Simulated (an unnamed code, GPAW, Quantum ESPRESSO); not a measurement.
# Cs2MgHgF6 (Mg on 50 % of the Hg sites, one arrangement): spectral function in the small cell's zone, part 6 of 8

How much of the parent's band structure survives the second element in Cs2MgHgF6 (Mg on 50 % of the Hg sites, one arrangement)? Spin–orbit coupling is left out of the bands unless a step names it.

unnamed code, Quantum ESPRESSO 7.5 and GPAW 26.7.0; DFT, PBE, plane-wave PAW, default files, scalar-relativistic (the session's first sound run).

So far, gap on the k-mesh (eV): step 3 (unfolding onto the small cell, PBE) 2.25; step 4 (with LDA) 2.05; step 5 (Quantum ESPRESSO: self-consistent run) 2.15.

The structure was built from a prototype and need not be the compound's stable phase.

## 7. Quantum ESPRESSO: bands

Level of this step: DFT, PBE, plane waves, ultrasoft GBRV pseudopotentials, scalar-relativistic (Quantum ESPRESSO).

The bands are solved at chosen points on the fixed potential, and their plane-wave coefficients give each state's weight in the small cell's zone.

File bands.in:

```
&control
  calculation = 'bands'
  prefix = 'pes'
  outdir = './tmp'
  pseudo_dir = './pp'
  verbosity = 'high'
/
&system
  ibrav = 0
  nat = 20
  ntyp = 4
  ecutwfc = 40.0
  ecutrho = 200.0
  occupations = 'smearing'
  nbnd = 100
  smearing = 'fd'
  degauss = 0.00147
/
&electrons
  conv_thr = 1.2e-07
  mixing_beta = 0.5
  electron_maxstep = 120
  diago_full_acc = .true.
/
ATOMIC_SPECIES
Hg 200.5920 hg_pbe_v1.uspp.F.UPF
Mg 24.3050 mg_pbe_v1.4.uspp.F.UPF
Cs 132.9055 cs_pbe_v1.uspp.F.UPF
F 18.9984 f_pbe_v1.4.uspp.F.UPF
CELL_PARAMETERS angstrom
 4.411153500 -4.411153500 -4.411153500
 -4.411153500 4.411153500 -4.411153500
 4.411153500 4.411153500 4.411153500
ATOMIC_POSITIONS crystal
Hg 0.500000000 0.500000000 0.500000000
Mg 0.000000000 0.000000000 0.500000000
Mg 0.000000000 0.500000000 0.000000000
Hg 0.500000000 0.000000000 0.000000000
Cs 0.500000000 0.500000000 0.000000000
Cs 0.000000000 0.000000000 0.000000000
Cs 0.000000000 0.500000000 0.500000000
Cs 0.500000000 0.000000000 0.500000000
F 0.770524523 0.770524523 0.500000000
F 0.229475477 0.229475477 0.500000000
F 0.229475477 0.729475477 0.000000000
F 0.770524523 0.270524523 0.000000000
F 0.500000000 0.250000000 0.250000000
F 0.000000000 0.750000000 0.250000000
F 0.000000000 0.250000000 0.750000000
F 0.500000000 0.750000000 0.750000000
F 0.229475477 0.500000000 0.229475477
F 0.770524523 0.000000000 0.270524523
F 0.770524523 0.500000000 0.770524523
F 0.229475477 0.000000000 0.729475477
K_POINTS crystal
40
 0.00000000 0.00000000 0.00000000 1
 -0.08333333 0.08333333 0.08333333 1
 -0.16666667 0.16666667 0.16666667 1
 -0.25000000 0.25000000 0.25000000 1
 -0.33333333 0.33333333 0.33333333 1
 -0.41666667 0.41666667 0.41666667 1
 ! [... 32 more points ...]
 -0.16666667 -0.16666667 0.16666667 1
 -0.08333333 -0.08333333 0.08333333 1
```

Started as:

```
> OMP_NUM_THREADS=1 mpirun -n 4 pw.x -nk 4 -in bands.in > bands.out
```

The program printed:

```text
[banner, memory and clock lines left out]
Program PWSCF v.7.5 starts

          URL

     Atomic positions and unit cell read from directory:
     ./tmp/pes.save/

     Found identity + (  0.0000  0.5000  0.5000) symmetry
     This is a supercell, fractional translations are disabled
     Message from routine setup:
     using ibrav=0 with symmetry is DISCOURAGED, use correct ibrav instead

     G-vector sticks info

     bravais-lattice index     =            0
     lattice parameter (alat)  =      14.4382  a.u.
     unit-cell volume          =    2316.9310 (a.u.)^3
     number of atoms/cell      =           20
     number of atomic types    =            4
     number of electrons       =       164.00
     number of Kohn-Sham states=          100
     kinetic-energy cutoff     =      40.0000  Ry
     charge density cutoff     =     200.0000  Ry
     Exchange-correlation=  SLA  PW   PBX  PBC
                           (   1   4   3   4   0   0   0)

     celldm(1)=  14.438154  celldm(2)=   0.000000  celldm(3)=   0.000000
     celldm(4)=   0.000000  celldm(5)=   0.000000  celldm(6)=   0.000000

     crystal axes: (cart. coord. in units of alat)
               a(1) = (   0.577350  -0.577350  -0.577350 )
               a(2) = (  -0.577350   0.577350  -0.577350 )
               a(3) = (   0.577350   0.577350   0.577350 )

     reciprocal axes: (cart. coord. in units 2 pi/alat)
               b(1) = (  0.866025  0.000000 -0.866025 )
               b(2) = (  0.000000  0.866025 -0.866025 )
               b(3) = (  0.866025  0.866025  0.000000 )

     PseudoPot. # 1 for Hg read from file:
     ./pp/hg_pbe_v1.uspp.F.UPF
     Pseudo is Ultrasoft + core correction, Zval = 12.0
     Generated by new atomic code, or converted to UPF format
     Using radial grid of  985 points,  6 beta functions with:
                l(1) =   0
                l(2) =   0
                l(3) =   1
                l(4) =   1
                l(5) =   2
                l(6) =   2
     Q(r) pseudized with  8 coefficients,  rinner =    2.000   2.000   2.000
                                                       2.000   2.000

     PseudoPot. # 2 for Mg read from file:
     ./pp/mg_pbe_v1.4.uspp.F.UPF
     Pseudo is Ultrasoft, Zval = 10.0
     Generated by new atomic code, or converted to UPF format
     Using radial grid of  821 points,  7 beta functions with:
                l(1) =   0
                l(2) =   0
                l(3) =   0
                l(4) =   1
                l(5) =   1
                l(6) =   2
                l(7) =   2
     Q(r) pseudized with  8 coefficients,  rinner =    1.200   1.200   1.200
                                                       1.200   1.200

     PseudoPot. # 3 for Cs read from file:
     ./pp/cs_pbe_v1.uspp.F.UPF
     Pseudo is Ultrasoft + core correction, Zval =  9.0
     Generated by new atomic code, or converted to UPF format
     Using radial grid of  905 points,  6 beta functions with:
                l(1) =   0
                l(2) =   0
                l(3) =   1
                l(4) =   1
                l(5) =   2
                l(6) =   2
     Q(r) pseudized with  6 coefficients,  rinner =    1.500   1.500   1.500
                                                       1.500   1.500

     PseudoPot. # 4 for F  read from file:
     ./pp/f_pbe_v1.4.uspp.F.UPF
     Pseudo is Ultrasoft, Zval =  7.0
     Generated by new atomic code, or converted to UPF format
     Using radial grid of  799 points,  4 beta functions with:
                l(1) =   0
                l(2) =   0
                l(3) =   1
                l(4) =   1
     Q(r) pseudized with  8 coefficients,  rinner =    0.950   0.950   0.950

     atomic species   valence    mass     pseudopotential
     Hg               12.00   200.59200     Hg( 1.00)
     Mg               10.00    24.30500     Mg( 1.00)
     Cs                9.00   132.90550     Cs( 1.00)
     F                 7.00    18.99840     F ( 1.00)

      8 Sym. Ops., with inversion, found

                                    s                        frac. trans.

      isym =  1     identity

 cryst.   s( 1) = (     1          0          0      )
                  (     0          1          0      )
                  (     0          0          1      )

 cart.    s( 1) = (  1.0000000  0.0000000  0.0000000 )
                  (  0.0000000  1.0000000 -0.0000000 )
                  (  0.0000000  0.0000000  1.0000000 )

      isym =  2     180 deg rotation - cart. axis [0,1,0]

 cryst.   s( 2) = (    -1         -1         -1      )
                  (     0          0          1      )
                  (     0          1          0      )

 cart.    s( 2) = ( -1.0000000  0.0000000 -0.0000000 )
                  ( -0.0000000  1.0000000  0.0000000 )
                  ( -0.0000000  0.0000000 -1.0000000 )

      isym =  3     180 deg rotation - cart. axis [1,0,1]

 cryst.   s( 3) = (    -1          0          0      )
                  (     0          0         -1      )
                  (     0         -1          0      )

 cart.    s( 3) = ( -0.0000000 -0.0000000  1.0000000 )
                  ( -0.0000000 -1.0000000  0.0000000 )
                  (  1.0000000 -0.0000000  0.0000000 )

      isym =  4     180 deg rotation - cart. axis [-1,0,1]

 cryst.   s( 4) = (     1          1          1      )
                  (     0         -1          0      )
                  (     0          0         -1      )

 cart.    s( 4) = ( -0.0000000 -0.0000000 -1.0000000 )
                  (  0.0000000 -1.0000000 -0.0000000 )
                  ( -1.0000000 -0.0000000 -0.0000000 )

      isym =  5     inversion

 cryst.   s( 5) = (    -1          0          0      )
[...]
cart.    s( 5) = ( -1.0000000 -0.0000000 -0.0000000 )
[...]
isym =  6     inv. 180 deg rotation - cart. axis [0,1,0]

 cryst.   s( 6) = (     1          1          1      )
[...]
cart.    s( 6) = (  1.0000000 -0.0000000  0.0000000 )
[...]
isym =  7     inv. 180 deg rotation - cart. axis [1,0,1]

 cryst.   s( 7) = (     1          0          0      )
                  (     0          0          1      )
                  (     0          1          0      )

 cart.    s( 7) = (  0.0000000  0.0000000 -1.0000000 )
                  (  0.0000000  1.0000000 -0.0000000 )
                  ( -1.0000000  0.0000000 -0.0000000 )

      isym =  8     inv. 180 deg rotation - cart. axis [-1,0,1]

 cryst.   s( 8) = (    -1         -1         -1      )
                  (     0          1          0      )
                  (     0          0          1      )

 cart.    s( 8) = (  0.0000000  0.0000000  1.0000000 )
[...]

     Check: negative core charge=   -0.000001

     The potential is recalculated from file :
     ./tmp/pes.save/charge-density

     Starting wfcs are  128 randomized atomic wfcs

     Band Structure Calculation
     Davidson diagonalization with overlap

     Computing kpt #:     1  of    10 on this pool

     Computing kpt #:     2  of    10 on this pool
     c_bands:  1 eigenvalues not converged

     Computing kpt #:     3  of    10 on this pool

     Computing kpt #:     4  of    10 on this pool

     Computing kpt #:     5  of    10 on this pool

     Computing kpt #:     6  of    10 on this pool

     Computing kpt #:     7  of    10 on this pool

     Computing kpt #:     8  of    10 on this pool

     Computing kpt #:     9  of    10 on this pool
     c_bands:  1 eigenvalues not converged

     Computing kpt #:    10  of    10 on this pool

     ethr =  7.32E-11,  avg # of iterations = 94.5

     End of band structure calculation

          k = 0.0000 0.0000 0.0000 (  9909 PWs)   bands (ev):

   -67.9999 -67.9999 -34.7763 -34.7750 -34.7695 -34.7695 -34.7695 -34.7695
   -17.3498 -17.2261 -16.3965 -16.2586 -16.1329 -16.1329 -16.1327 -16.1327
   -16.0971 -16.0415 -15.4568 -15.4524 -13.8439 -13.8439 -13.8435 -13.7772
    -2.4396  -1.2771  -1.2771  -1.1986  -1.1485  -1.1485  -1.1139  -0.9885
    -0.9022  -0.9022  -0.8836  -0.6594  -0.6594  -0.6080  -0.5703  -0.5504
    -0.4699  -0.4056  -0.1598  -0.1062  -0.1062  -0.1032   0.0286   0.3606
     1.3187   1.5053   1.5053   1.5239   1.5239   1.7582   1.9764   1.9764
     2.0794   2.1212   2.1243   2.2056   2.2056   2.2734   2.2734   2.5752
     2.5752   2.6925   2.8955   2.9051   2.9051   2.9454   2.9614   2.9614
     3.0421   3.1456   3.2323   3.2331   3.4204   3.4204   3.4900   3.5214
     3.5214   4.1086   6.2577   8.5809  11.7122  11.7401  11.7494  12.6010
    13.2949  13.2949  13.3117  13.4577  13.4825  13.4825  13.7145  13.7145
    13.9735  14.4863  14.5121  14.5517

          k =-0.0000 0.1443-0.0000 (  9909 PWs)   bands (ev):

   -67.9999 -67.9999 -34.7762 -34.7751 -34.7695 -34.7695 -34.7695 -34.7695
   -17.3422 -17.2338 -16.3919 -16.2610 -16.1348 -16.1348 -16.1325 -16.1325
   -16.0970 -16.0413 -15.4558 -15.4537 -13.8429 -13.8429 -13.8409 -13.7804
    -2.3426  -1.3199  -1.3199  -1.1981  -1.1317  -1.1317  -1.0963  -1.0138
[...]
13.7336  14.5015  14.6167  14.6167

          k = 0.0000 0.2887-0.0000 (  9913 PWs)   bands (ev):

[...]
13.7589  14.5452  14.5517  14.5517

          k = 0.0000 0.4330 0.0000 (  9941 PWs)   bands (ev):

[...]
14.3057  14.4596  14.4596  14.4793

          k = 0.0000 0.5774 0.0000 (  9885 PWs)   bands (ev):

[...]
14.2940  14.2940  14.3773  14.3773

          k = 0.0000 0.7217 0.0000 (  9860 PWs)   bands (ev):

[...]
14.1917  14.3222  14.3222  14.7213

          k = 0.0000 0.8660 0.0000 (  9928 PWs)   bands (ev):

[...]
14.1589  14.3030  14.3030  14.7733

          k =-0.7217-0.0000 0.0000 (  9860 PWs)   bands (ev):

[...]
14.1425  14.1879  14.3348  14.7587

          k =-0.5774-0.0000 0.0000 (  9885 PWs)   bands (ev):

[...]
13.8334  14.2780  14.4288  14.7188

          k =-0.4330 0.0000 0.0000 (  9941 PWs)   bands (ev):

[...]
13.7585  14.2600  14.4405  14.5786

          k =-0.2887 0.0000-0.0000 (  9913 PWs)   bands (ev):

[...]
14.0318  14.1662  14.6078  14.6447

          k =-0.1443 0.0000-0.0000 (  9909 PWs)   bands (ev):

[...]
14.3549  14.3667  14.5667  14.6141

          k =-0.1083-0.1083-0.0000 (  9931 PWs)   bands (ev):

[...]
14.0402  14.5589  14.5869  14.5933

          k =-0.2165-0.2165-0.0000 (  9880 PWs)   bands (ev):

[...]
14.0320  14.3515  14.5275  14.5715

          k =-0.3248-0.3248-0.0000 (  9902 PWs)   bands (ev):

[...]
14.0728  14.1422  14.4486  14.5305

          k = 0.4330 0.4330 0.0000 (  9896 PWs)   bands (ev):

[...]
14.2038  14.2038  14.3367  14.3367

          k = 0.3248 0.3248 0.0000 (  9902 PWs)   bands (ev):

[...]
k = 0.2165 0.2165 0.0000 (  9880 PWs)   bands (ev):

[...]
k = 0.1083 0.1083 0.0000 (  9931 PWs)   bands (ev):

[...]
k = 0.0866 0.0866 0.0866 (  9912 PWs)   bands (ev):

[...]
k = 0.1732 0.1732 0.1732 (  9909 PWs)   bands (ev):

[...]
k = 0.2598 0.2598 0.2598 (  9897 PWs)   bands (ev):

[...]
k =-0.5196-0.5196 0.3464 (  9889 PWs)   bands (ev):

[...]
k =-0.4330-0.4330 0.4330 (  9880 PWs)   bands (ev):

[...]
k =-0.3464-0.3464 0.5196 (  9925 PWs)   bands (ev):

[...]
k =-0.2598-0.2598 0.6062 (  9895 PWs)   bands (ev):

[...]
k =-0.1732-0.1732 0.6928 (  9898 PWs)   bands (ev):

[...]
k =-0.0866-0.0866 0.7794 (  9865 PWs)   bands (ev):

[...]
k =-0.1083 0.0000 0.7578 (  9886 PWs)   bands (ev):

[...]
k =-0.2165 0.0000 0.6495 (  9854 PWs)   bands (ev):

[...]
k =-0.3248-0.0000 0.5413 (  9890 PWs)   bands (ev):

[...]
k =-0.4330-0.0000 0.4330 (  9896 PWs)   bands (ev):

[...]
13.8246  13.9160  14.3282  14.3330

          k =-0.5413-0.0000 0.3248 (  9890 PWs)   bands (ev):

[...]
13.6958  14.1912  14.2166  14.5481

          k =-0.6495 0.0000 0.2165 (  9854 PWs)   bands (ev):

[...]
13.9687  14.1193  14.1644  14.7079

          k =-0.7578-0.0000 0.1083 (  9886 PWs)   bands (ev):

[...]
14.1358  14.2053  14.2409  14.7565

          k = 0.0000 0.0000 0.7217 (  9860 PWs)   bands (ev):

[...]
14.1425  14.1879  14.3348  14.7587

          k = 0.0000 0.0000 0.5774 (  9885 PWs)   bands (ev):

[...]
13.8334  14.2780  14.4288  14.7188

          k = 0.0000 0.0000 0.4330 (  9941 PWs)   bands (ev):

[...]
13.7585  14.2600  14.4405  14.5786

          k =-0.0000-0.0000 0.2887 (  9913 PWs)   bands (ev):

[...]
-0.4035  -0.1881  -0.0830  -0.0721  -0.0695  -0.0122  -0.0019   0.3442
     1.1487   1.1803   1.4491   1.4731   1.6531   1.8935   1.9172   1.9787
     2.1309   2.2365   2.2575   2.2741   2.2870   2.3002   2.4618   2.5733
     2.6502   2.7188   2.7365   2.8055   2.8206   2.9023   2.9642   2.9748
     3.0477   3.1297   3.2091   3.2290   3.2836   3.4236   3.4390   3.4440
     3.5233   4.0509   6.5433   8.5828  11.6769  11.9433  12.1984  12.2574
    12.3954  12.5815  12.7129  13.3022  13.3231  13.3236  13.6540  13.7338
    14.0318  14.1662  14.6078  14.6447

          k =-0.0000-0.0000 0.1443 (  9909 PWs)   bands (ev):

   -67.9999 -67.9999 -34.7763 -34.7750 -34.7695 -34.7695 -34.7695 -34.7695
[... further rows ...]
```

A(k,E), total over k along the path and E. Zero: valence-band maximum.

Ten even steps from '_' (0.0 eV⁻¹) to '@' (7.0 eV⁻¹), each cell a mean:
```
____..________________..______..____________________________
__..________________________..______________________________
::______________________..::..______________________________
____________________________________________________________
____________________________________________________________
____________________________________________________________
____________________________________________________________
____________......__________________________..________......
::::::--::::............::::......::------::..::::----::....
++==--::::--============++++++======++++++====----==++++++++
##%%##++====++********####**##****##%%%%%%%%**++==**%%##****
::--++%%@@@@##==--==++++--::--++++++==--==**%%@@@@**==****==
++++==----::--==++====++++++++====::........::::--::....--==
++==--::....::::--::::--++++==::....________..::..______..--
....::--==--::..__..::::....::..______________..--::__....__
______________________________....__________....____________
......::::..______................::::--::::::::::--::..____
----::::::--==------------------====--::::--::::::::--====--
::::::------====++==----::::--------------------------::--==
**##**++==++++**++**++**********++--......::==++++::....==++
..::..____....::::....::......::--====----++--..__..--++==::
____..______________..____________..::++==::..____--==..____
```
Columns: k along the path (Å⁻¹) from 0 to 5.38 (not evenly spaced); rows upwards: E (eV) from -6.11 to 3.22.

Peaks of A(k,E) at the labelled points: for each region the eleven nearest the zero at most, each over 6 % of that point's highest, and the highest may be left out; weight and spread sum the levels within three half widths or 0.3 eV, so near peaks share levels. Peaks of the spectral function, the first 40 of 41 rows:

| point | weight on | E (eV) | A (1/eV) | weight near the peak | rms spread of levels (eV) |
| --- | --- | --- | --- | --- | --- |
| Γ | total | -5.03 | 8.424 | 2.544 | 0.042 |
| Γ | total | -4.71 | 2.369 | 0.435 | 0.019 |
| Γ | total | -4.23 | 4.826 | 1.246 | 0.024 |
| Γ | total | -3.75 | 2.293 | 0.509 | 0 |
| Γ | total | -2.61 | 7.266 | 2.081 | 0.072 |
| Γ | total | -2.13 | 5.672 | 1.838 | 0.057 |
| Γ | total | -1.41 | 5.147 | 2.875 | 0.12 |
| Γ | total | -1.21 | 7.708 | 2.708 | 0.112 |
| Γ | total | -0.87 | 4.478 | 2.41 | 0.14 |
| Γ | total | -0.59 | 6.138 | 2.342 | 0.135 |
| Γ | total | 2.15 | 3.382 | 0.845 | 0 |
| X | total | -4.91 | 7.123 | 2.722 | 0.137 |
| X | total | -4.49 | 2.087 | 0.625 | 0.092 |
| X | total | -3.99 | 5.005 | 1.475 | 0.049 |
| X | total | -2.81 | 6.955 | 1.708 | 0 |
| X | total | -1.87 | 7.655 | 3.65 | 0.128 |
| X | total | -1.69 | 7.056 | 5.471 | 0.192 |
| X | total | -1.59 | 6.814 | 5.471 | 0.192 |
| X | total | -1.41 | 8.644 | 4.16 | 0.159 |
| X | total | -0.59 | 5.255 | 1.339 | 0.022 |
| X | total | -0.25 | 2.129 | 0.44 | 0 |
| M | total | -4.53 | 3.23 | 2 | 0.104 |
| M | total | -4.21 | 2.912 | 1 | 0.066 |
| M | total | -4.09 | 2.809 | 1 | 0.066 |
| M | total | -2.59 | 4.381 | 1.5 | 0.11 |
| M | total | -2.35 | 2.796 | 1.5 | 0.11 |
| M | total | -1.89 | 7.674 | 2.5 | 0.056 |
| M | total | -1.15 | 8.507 | 3 | 0.11 |
| M | total | -0.89 | 3.547 | 3.5 | 0.199 |
| M | total | -0.69 | 4.678 | 1.5 | 0.089 |
| M | total | -0.01 | 2.119 | 0.5 | 0 |
| R | total | -4.89 | 2.014 | 1.278 | 0.168 |
| R | total | -4.67 | 3.667 | 1.723 | 0.151 |
| R | total | -4.49 | 3.224 | 1.375 | 0.094 |
| R | total | -3.97 | 4.651 | 1.525 | 0.055 |
| R | total | -2.81 | 1.287 | 0.292 | 0 |
| R | total | -1.87 | 2.399 | 1.35 | 0.089 |
| R | total | -1.71 | 4.278 | 1.35 | 0.089 |
| R | total | -1.11 | 9.551 | 3.803 | 0.113 |
| R | total | -0.59 | 6.717 | 1.661 | 0.021 |

Edge weights, by row:

| state (among the solved points) | E (eV) | k1 | k2 | k3 | weight |
| --- | --- | --- | --- | --- | --- |
| valence top | 0 | 0.5 | 0.5 | 0 | 0.5 |
| valence top | 0 | 0 | 0.5 | 0.5 | 0.5 |
| conduction bottom | 2.15 | 0 | 0 | 0 | 0.845 |
| conduction bottom | 2.15 | 0.5 | 0 | 0.5 | 0.155 |

Levels are drawn here with a half width of 0.08 eV, so heights of A(k,E) don't compare between steps with other widths.

(Continued in part 7 of 8.)

[Logs are printed without paths, hosts, clocks, repeated set-up lines and the standing remarks that a program may print on its own settings, such as how far it seeks lower states.]

[Hosts, paths, dates, database ids (printed as entryN), source tags and the programs' standing remarks are cut or masked in the printed files.]

[Maps of the electrostatic potential energy from the unnamed code leave out the sawtooth potential of an applied field or a dipole correction, so their vacuum need not be flat; work functions include it.]
